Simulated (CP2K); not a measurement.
**Inner-shell spectrum of hexafluoroethane**

Where do the core excitations of hexafluoroethane lie (C K edge), and which settings decide that?

Method: linear-response TDDFT with core-valence separation, all-electron GAPW, in CP2K 2026.2.

**1. The structure**

Bond lengths: F1–C2 1.357 Å, C2–F3 1.357 Å, C2–F4 1.357 Å, C2–C5 1.530 Å, C5–F6 1.357 Å, C5–F7 1.357 Å, C5–F8 1.357 Å. Angles: F1–C2–F3 106.8°, F1–C2–F4 106.8°, F1–C2–C5 112.0°, F3–C2–F4 106.8°, F3–C2–C5 112.0°, F4–C2–C5 112.0°, C2–C5–F6 112.0°, C2–C5–F7 112.0°, C2–C5–F8 112.0°, F6–C5–F7 106.8°, F6–C5–F8 106.8°, F7–C5–F8 106.8°.

**2. Relaxing the start structure**

The start structure is a rough guess, built from the bonding pattern.

The input, run.inp:

```
&GLOBAL
  PROJECT mol
  RUN_TYPE GEO_OPT
  PRINT_LEVEL LOW
  PREFERRED_DIAG_LIBRARY SCALAPACK
&END GLOBAL
&MOTION
  &GEO_OPT
    OPTIMIZER BFGS
    MAX_ITER 60
    MAX_FORCE 6.0E-4
    MAX_DR 6.0E-3
    RMS_DR 3.0E-3
  &END GEO_OPT
&END MOTION
&FORCE_EVAL
  &DFT
    BASIS_SET_FILE_NAME BASIS_MOLOPT_UZH
    POTENTIAL_FILE_NAME POTENTIAL_UZH
    CHARGE 0
    &MGRID
      CUTOFF 320
      REL_CUTOFF 40
    &END MGRID
    &SCF
      EPS_SCF 1.0E-6
      MAX_SCF 60
    &END SCF
    &XC
      &XC_FUNCTIONAL PBE
      &END XC_FUNCTIONAL
    &END XC
  &END DFT
  &SUBSYS
    &CELL
      ABC 10 10 10
      PERIODIC XYZ
    &END CELL
    &TOPOLOGY
      &CENTER_COORDINATES
      &END CENTER_COORDINATES
    &END TOPOLOGY
    &COORD
      F     1.428700   -0.298300   -1.036900
      C     0.752500   -0.069100    0.117600
      F     1.285800    1.050400    0.669800
      F     1.044000   -1.097300    0.954600
      C    -0.752500    0.069100   -0.117600
      F    -1.044000    1.097300   -0.954500
      F    -1.285800   -1.050400   -0.669800
      F    -1.428700    0.298300    1.036900
    &END COORD
    &KIND F
      BASIS_SET TZV2P-MOLOPT-PBE-GTH-q7
      POTENTIAL GTH-PBE-q7
    &END KIND
    &KIND C
      BASIS_SET TZV2P-MOLOPT-PBE-GTH-q4
      POTENTIAL GTH-PBE-q4
    &END KIND
  &END SUBSYS
&END FORCE_EVAL
```

Run with:

```console
> OMP_NUM_THREADS=2 cp2k.psmp -i run.inp -o run.out
```

Numbers of over 12 decimals in the logs are rounded to 6 here.

Output:

```text
 [... set-up and first SCF ...]
    11 DIIS/Diag.  0.28E-05    0.4     0.00000079      -156.8433417609 -4.51E-10
  *** SCF run converged in    11 steps ***
  Electronic density on regular grids:        -49.9999998920        0.0000001080
  Core density on regular grids:               49.9999999988       -0.0000000012
  Total charge density on r-space grids:        0.0000001068
  Total charge density g-space grids:           0.0000001068
  Overlap energy of the core charge distribution:               1.9017e-08
[...]
Total charge density on r-space grids:       -0.0000000485
  Total charge density g-space grids:          -0.0000000485
  Overlap energy of the core charge distribution:               1.51442e-08
  Self energy of the core charge distribution:               -412.783109
  Core Hamiltonian energy:                                    116.824076
  Hartree energy:                                             170.506447
  Exchange-correlation energy:                                -31.394766
  Total energy:                                              -156.847352
 ENERGY| Total FORCE_EVAL ( QS ) energy [hartree]           -156.847352
```

Run time: 3.5 min. Hardware: 2 threads of Arm Neoverse V2, shared host; peak memory 0.59 GiB; 6.4 min of CPU time.

The optimisation converged. Bond lengths (Å): F1–C2 1.352, C2–F3 1.354, C2–F4 1.353, C2–C5 1.568, C5–F6 1.357, C5–F7 1.353, C5–F8 1.349.

**3. C K edge, PBEh(45%), aug-cc-pVDZ**

One atom of each bonding pattern is excited: C2 (bonded to C and 3 F), counted 2 times.

The input, run.inp:

```
&GLOBAL
  PROJECT mol
  RUN_TYPE ENERGY
  PRINT_LEVEL LOW
  PREFERRED_DIAG_LIBRARY SCALAPACK
&END GLOBAL
&FORCE_EVAL
  &DFT
    BASIS_SET_FILE_NAME EMSL_BASIS_SETS
    POTENTIAL_FILE_NAME POTENTIAL
    AUTO_BASIS RI_XAS MEDIUM
    CHARGE 0
    &MGRID
      CUTOFF 300
      REL_CUTOFF 50
      NGRIDS 5
    &END MGRID
    &QS
      METHOD GAPW
    &END QS
    &POISSON
      PERIODIC NONE
      PSOLVER WAVELET
    &END POISSON
    &SCF
      SCF_GUESS ATOMIC
      EPS_SCF 1.0E-07
      MAX_SCF 60
    &END SCF
    &XC
      &XC_FUNCTIONAL
        &HYB_GGA_XC_PBEH
          _BETA 0.45
        &END HYB_GGA_XC_PBEH
      &END XC_FUNCTIONAL
      &HF
        FRACTION 0.45
        &MEMORY
          MAX_MEMORY 3600
        &END MEMORY
      &END HF
    &END XC
    &XAS_TDP
      &DONOR_STATES
        DEFINE_EXCITED BY_INDEX
        ATOM_LIST 2
        STATE_TYPES 1s
        N_SEARCH 8
        LOCALIZE
      &END DONOR_STATES
      TAMM_DANCOFF T
      N_EXCITED 30
      GRID C 150 200
      &KERNEL
        RI_REGION 3
        &XC_FUNCTIONAL
          &HYB_GGA_XC_PBEH
            _BETA 0.45
          &END HYB_GGA_XC_PBEH
        &END XC_FUNCTIONAL
        &EXACT_EXCHANGE
          FRACTION 0.45
        &END EXACT_EXCHANGE
      &END KERNEL
    &END XAS_TDP
    &LOCALIZE
    &END LOCALIZE
  &END DFT
  &SUBSYS
    &CELL
      ABC 11 11 11
      PERIODIC NONE
    &END CELL
    &TOPOLOGY
      &CENTER_COORDINATES
      &END CENTER_COORDINATES
    &END TOPOLOGY
    &COORD
      F     1.421506   -0.303078   -1.030326
      C     0.768938   -0.074903    0.132141
      F     1.237692    1.058602    0.706621
      F     1.023297   -1.111907    0.963413
      C    -0.768545    0.073508   -0.136399
      F    -1.008264    1.106711   -0.982175
      F    -1.259443   -1.067004   -0.674879
      F    -1.415182    0.318072    1.021605
    &END COORD
    &KIND F
      BASIS_SET aug-cc-pVDZ
      POTENTIAL ALL
    &END KIND
    &KIND C
      BASIS_SET aug-cc-pVDZ
      POTENTIAL ALL
    &END KIND
  &END SUBSYS
&END FORCE_EVAL
```

Output:

```text
[banner, memory and clock lines left out]
 [... set-up lines ...]
 [... banner ...]
 TOTAL NUMBERS AND MAXIMUM NUMBERS
  Total number of            - Atomic kinds:                                   2
                             - Atoms:                                          8
                             - Shell sets:                                    64
                             - Shells:                                        72
                             - Primitive Cartesian functions:                136
                             - Cartesian basis functions:                    200
                             - Spherical basis functions:                    184
  Maximum angular momentum of the orbital basis functions:                     2
 SCF PARAMETERS         Density guess:                                    ATOMIC
                        max_scf:                                              60
                        max_scf_history:                                       0
                        max_diis:                                              4
                        eps_scf:                                        1.00E-07
                        eps_scf_history:                                0.00E+00
                        eps_diis:                                       1.00E-01
                        eps_eigval:                                     1.00E-05
                        level_shift [a.u.]:                             0.000000
                        Mixing method:                           DIRECT_P_MIXING
                        No outer SCF
 Extrapolation method: initial_guess
 Number of electrons:                                                         66
 Number of occupied orbitals:                                                 33
 Number of molecular orbitals:                                                33
 Number of orbital functions:                                                184
 Number of independent orbital functions:                                    184
 SCF WAVEFUNCTION OPTIMIZATION
  Step     Update method      Time    Convergence         Total energy    Change
     1 P_Mix/Diag. 0.40E+00   10.0     0.45533660      -676.1144949715 -6.76E+02
     2 P_Mix/Diag. 0.40E+00    1.7     0.25379933      -675.4029338372  7.12E-01
     3 P_Mix/Diag. 0.40E+00    1.6     0.16087824      -675.0709483683  3.32E-01
     4 P_Mix/Diag. 0.40E+00    1.6     0.10584463      -674.9098380660  1.61E-01
     5 P_Mix/Diag. 0.40E+00    1.6     0.07016930      -674.8274072157  8.24E-02
     6 DIIS/Diag.  0.54E-02    1.6     0.05549454      -674.7832698513  4.41E-02
     7 DIIS/Diag.  0.47E-03    1.6     0.00033180      -674.7251228254  5.81E-02
     8 DIIS/Diag.  0.19E-03    1.6     0.00047133      -674.7251240521 -1.23E-06
     9 DIIS/Diag.  0.22E-03    1.6     0.00028707      -674.7251241762 -1.24E-07
    10 DIIS/Diag.  0.25E-04    1.6     0.00002516      -674.7251243634 -1.87E-07
    11 DIIS/Diag.  0.37E-05    1.6     0.00000183      -674.7251243665 -3.12E-09
    12 DIIS/Diag.  0.12E-05    1.6     0.00000062      -674.7251243665 -4.96E-11
    13 DIIS/Diag.  0.12E-05    1.6     0.00000030      -674.7251243665 -1.02E-12
    14 DIIS/Diag.  0.99E-07    1.6     0.00000003      -674.7251243665 -1.14E-12
  *** SCF run converged in    14 steps ***
  Electronic density on regular grids:        -43.8695498849       22.1304501151
  Core density on regular grids:               66.0000000000        0.0000000000
  Hard and soft densities (Lebedev):         -199.4239728252     -177.2935303468
  Total Rho_soft + Rho1_hard - Rho1_soft      -65.9999923634
  Total charge density (r-space):               0.0000076366
  Total Rho_soft + Rho0_soft (g-space):         0.0000067724
  Overlap energy of the core charge distribution:               8.95755e-08
  Self energy of the core charge distribution:               -685.605831
  Core Hamiltonian energy:                                    -43.467803
  Hartree energy:                                              90.254839
  Exchange-correlation energy:                                -14.297591
  Hartree-Fock Exchange energy:                               -31.783332
  GAPW| Exc from hard and soft atomic rho1:                   -26.843529
  GAPW| local Eh = 1 center integrals:                         37.018122
  Total energy:                                              -674.725124
  !===========================================================================!
  !                              XAS TDP                                      !
  !    Starting TDDFPT driven X-rays absorption spectroscopy calculations     !
  !===========================================================================!
  # Create and initialize the XAS_TDP environment
 LOCALIZE| The spread relative to a set of orbitals is computed
 LOCALIZE| Orbitals to be localized: Those with index between          1 and        8
 LOCALIZE| Spread defined by the Berry phase operator
 LOCALIZE| Optimal unitary transformation generated by Jacobi algorithm
  XAS_TDP| Reference calculation: Restricted Closed-Shell Kohn-Sham
  XAS_TDP| Tamm-Dancoff Approximation (TDA): On
  XAS_TDP| Transition Dipole Representation: VELOCITY
  XAS_TDP| EPS_PGF_XAS: 1.0E-05 (= EPS_PGF_ORB)
  XAS_TDP| EPS_FILTER: 1.0E-10
  XAS_TDP| Radial Grid(s) Info: Kind,  na,  nr
                                   C, 150, 200
  XAS_TDP| RI Region's Radius:  3.00 Ang
  XAS_TDP| XC Kernel Functional(s) used for the kernel:
 [... set-up lines ...]
  XAS_TDP| Exact Exchange Kernel: Yes
  EXACT_EXCHANGE| Scale: 0.450
  EXACT_EXCHANGE| Potential : Coulomb
  EXACT_EXCHANGE| EPS_SCREENING: 1.0E-08
  XAS_TDP| Overlap matrix occupation:  1.00
  # Localizing core orbitals for better identification
    Spread Functional     sum_in -w_i ln(|z_in|^2)    sum_in w_i(1-|z_in|^2)
                          sum_in w_i(1-|z_in|^2)/n
    Initial Spread (Berry) :                18.8915844115       15.4389558156
                                             1.9298694769
    Localization by iterative Jacobi rotation
    Localization  for spin   1 converged in      3 iterations
    Spread Functional     sum_in -w_i ln(|z_in|^2)    sum_in w_i(1-|z_in|^2)
                          sum_in w_i(1-|z_in|^2)/n
    Total Spread (Berry) :                   0.4472367602        0.4467836830
                                             0.0558479604
  # Diagonalize localized MOs wrt the KS matrix in the subspace of each excited
    atom for better donor state identification.
  # Assign the relevant subset of the    8  lowest energy MOs to excited atoms
                    Associated    Associated        Distance to   MO spread (Ang^2)
  Spin  MO index    atom index     atom kind    MO center (Ang)   -w_i ln(|z_ij|^2)
     1         7             2             C          1.351E-04           2.750E-02
  # Integrating the xc kernel on the atomic grids ...
      Excited atom, natoms in RI_REGION:
                 2                    8
  # Computing the RI 3-center Coulomb integrals ...
  # Computing the RI 3-center Exchange integrals for batch    1(/   1) of 1 atoms of kind: C
  # Start of calculations for donor state of type 1s for atom   2 of kind C
    The following localized MO(s) have been associated with the donor state(s)
    based on the overlap with the components of a minimal STO basis:
                                             Spin   MO index     overlap(sum)
                                                1          7          0.99806
    The next best overlap for spin 1 is 0.00000 for MO with index    1
    Mulliken population analysis retricted to the associated MO(s) yields:
                                                  Spin  MO index     charge
                                                     1         7      0.999
    Calculations done:
    First singlet XAS excitation energy (eV):                290.182980
  !===========================================================================!
  !     End of TDDFPT driven X-rays absorption spectroscopy calculations      !
  !===========================================================================!
 ENERGY| Total FORCE_EVAL ( QS ) energy [hartree]           -674.725124
```

Run time: 37 s. Hardware: 2 threads; peak memory 1.7 GiB; 67 s of CPU time.

184 basis functions. The leading line of an atom is its first one with 35 % of the strongest within 2.5 eV of its lowest line over the strength cut. The first lines with a strength over 0.0015, states within 0.01 eV together:

```csv
atom,energy (eV),states,"strength, one atom"
"C2 (bonded to C and 3 F), 2 alike",290.18,1,0.0775
,290.36,1,0.0778
,292.09,1,0.0679
,293.50,1,0.0250
,293.98,1,0.0025
,294.33,1,0.0053
,294.34,1,0.0053
```

On this uncorrected scale the thresholds (GW2X ionisation energy less its shift, from the run below) lie at C2 294.5 eV; lines above them are discretised continuum.

Broadened with Gaussians of full width 0.5 eV, alike atoms added (oscillator strength per eV; rows of zeros left out):

```csv
E (eV),sum
289.50,0.002
289.75,0.042
290.00,0.269
290.25,0.527
290.50,0.334
290.75,0.065
291.00,0.004
291.50,0.005
291.75,0.070
292.00,0.231
292.25,0.193
292.50,0.041
292.75,0.002
293.00,0.006
293.25,0.047
293.50,0.094
293.75,0.053
294.00,0.027
294.25,0.042
294.50,0.033
294.75,0.010
295.00,0.010
295.25,0.021
295.50,0.015
295.75,0.034
296.00,0.093
296.25,0.070
296.50,0.014
296.75,0.002
297.00,0.017
297.25,0.050
297.50,0.037
297.75,0.008
298.00,0.001
298.25,0.001
298.50,0.003
298.75,0.003
299.00,0.001
300.00,0.004
300.25,0.017
300.50,0.019
300.75,0.007
301.00,0.005
301.25,0.007
```

**4. GW2X correction, C K edge**

Changed: GW2X switched on. The orbitals of the earlier run with this functional and basis are copied in, so most of the SCF is skipped.

run.inp: that of step 3 with these lines changed.

```diff
@@ -25,3 +25,3 @@
     &SCF
-      SCF_GUESS ATOMIC
+      SCF_GUESS RESTART
       EPS_SCF 1.0E-07
@@ -64,2 +64,4 @@
       &END KERNEL
+      &GW2X
+      &END GW2X
     &END XAS_TDP
```

Output:

```text
 [... SCF ...]
 Total energy:                                              -674.725124
 [...]
  # Start of calculations for donor state of type 1s for atom   2 of kind C
    The following localized MO(s) have been associated with the donor state(s)
    based on the overlap with the components of a minimal STO basis:
                                             Spin   MO index     overlap(sum)
                                                1          7          0.99806
    The next best overlap for spin 1 is 0.00000 for MO with index    1
    Mulliken population analysis retricted to the associated MO(s) yields:
                                                  Spin  MO index     charge
                                                     1         7      0.999
    - GW2X correction for donor MO with spin  1 and MO index    7:
                             iteration                convergence (eV)
                                     1                       11.169661
                                     2                        0.824513
                                     3                        0.002552
      Final GW2X shift for this donor MO (eV):   7.059546
    Calculations done:
    First singlet XAS excitation energy (eV):                297.242526
    Ionization potentials for XPS (GW2X):                    301.578878
  !===========================================================================!
  !     End of TDDFPT driven X-rays absorption spectroscopy calculations      !
  !===========================================================================!
 ENERGY| Total FORCE_EVAL ( QS ) energy [hartree]           -672.430299
```

The job ended after 18 s (2 threads; peak memory 1.8 GiB; 32 s of CPU time).

The closing ENERGY line (-672.430 Ha) differs from the SCF total energy (-674.725 Ha); it is printed after the GW2X step and isn't used here.

Against PBEh(45%) in aug-cc-pVDZ, the leading line moves by +7.06 eV, to 297.24 eV.

```csv
atom,GW2X shift (eV),core ionisation energy (eV),leading line (eV),term value (eV)
C2,7.06,301.58,297.24,4.34
```

**5. Another functional, C K edge**

Changed: functional from PBEh(45%) to PBEh(60%).

run.inp: that of step 3 with these lines changed.

```diff
@@ -32,3 +32,3 @@
         &HYB_GGA_XC_PBEH
-          _BETA 0.45
+          _BETA 0.60
         &END HYB_GGA_XC_PBEH
@@ -36,3 +36,3 @@
       &HF
-        FRACTION 0.45
+        FRACTION 0.6
         &MEMORY
@@ -57,3 +57,3 @@
           &HYB_GGA_XC_PBEH
-            _BETA 0.45
+            _BETA 0.60
           &END HYB_GGA_XC_PBEH
@@ -61,3 +61,3 @@
         &EXACT_EXCHANGE
-          FRACTION 0.45
+          FRACTION 0.6
         &END EXACT_EXCHANGE
```

Output:

```text
 [... SCF ...]
 Total energy:                                              -674.732807
 [...]
  # Start of calculations for donor state of type 1s for atom   2 of kind C
    The following localized MO(s) have been associated with the donor state(s)
    based on the overlap with the components of a minimal STO basis:
                                             Spin   MO index     overlap(sum)
                                                1          7          0.99813
    The next best overlap for spin 1 is 0.00000 for MO with index    1
    Mulliken population analysis retricted to the associated MO(s) yields:
                                                  Spin  MO index     charge
                                                     1         7      0.999
    Calculations done:
    First singlet XAS excitation energy (eV):                293.926785
  !===========================================================================!
  !     End of TDDFPT driven X-rays absorption spectroscopy calculations      !
  !===========================================================================!
 ENERGY| Total FORCE_EVAL ( QS ) energy [hartree]           -674.732807
```

It took 38 s on 2 threads; peak memory 1.7 GiB; 68 s of CPU time.

Against PBEh(45%) in aug-cc-pVDZ, the leading line moves by +3.75 eV, to 293.93 eV; the strength of C2's goes from 0.0775 to 0.0928.

(Part 1 of 2 ends here.)

[Banner, clock and machine lines of the logs are left out without a mark of their own.]

[Logs are printed without paths, hosts, clocks, repeated set-up lines and the standing remarks that a program may print on its own settings, such as how far it seeks lower states.]

[Hosts, paths, dates, database ids (printed as entryN), source tags and the programs' standing remarks are cut or masked in the printed files.]
